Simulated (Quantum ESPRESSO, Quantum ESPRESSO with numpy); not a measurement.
Computed results, one entry a study.

```xyz
5
Lattice="4.643 0.000 0.000 0.000 4.643 0.000 0.000 0.000 4.643" Properties=species:S:1:pos:R:3 pbc="T T T" subject="Band extrema and thermoelectric coefficients of Ag3SF (invented, antiperovskite type)" method="DFT PBEsol, scalar-relativistic, plane waves, GBRV ultrasoft pseudopotentials" program="Quantum ESPRESSO 7.5 and Quantum ESPRESSO with numpy post-processing" settings_of_one_run="cutoff 45 Ry, 6×6×6 k-mesh, Marzari-Vanderbilt occupations, smearing width 0.02 Ry, SCF threshold 1.00e-11 Ry" cost="6 runs, 6.7 min in all on 4 MPI ranks of AMD EPYC 9R14 (Zen 4), shared host (the runs of this entry)" notes="The structure was built from a prototype and need not be the compound’s stable phase. Semilocal functionals usually give gaps that are too small, and light masses that are too light along with them. Spin–orbit coupling is left out, which can shift and split bands of the heavier elements. The structure was built on a prototype and is not known to exist; its stability against other structures was not tested. An elastic constant combination is negative: this structure is mechanically unstable." gap="1.626 eV, indirect" valence_band_maximum="M" conduction_band_minimum="Γ" electron_masses_m="0.394, 0.394, 0.394" hole_valleys="3" hole_masses_along_100_from_the_top_branch_down_m="16.2, 16.2" hole_masses_along_111_from_the_top_branch_down_m="2.56, 0.621" seebeck_coefficient_at_300_k_n_type_1e19_cm_minus3_x_y_z="-188, -188, -188 µV/K" seebeck_coefficient_at_300_k_p_type_1e19_cm_minus3_x_y_z="602, 602, 602 µV/K"
F     0.000    0.000    0.000
S     2.322    2.322    2.322
Ag    2.322    2.322    0.000
Ag    2.322    0.000    2.322
Ag    0.000    2.322    2.322
```

[Launcher and loader lines and one remark on files are left out of these logs.]

[Logs are printed without paths, hosts, clocks, repeated set-up lines and the standing remarks that a program may print on its own settings, such as how far it seeks lower states.]

[Hosts, paths, dates, database ids (printed as entryN), source tags and the programs' standing remarks are cut or masked in the printed files.]
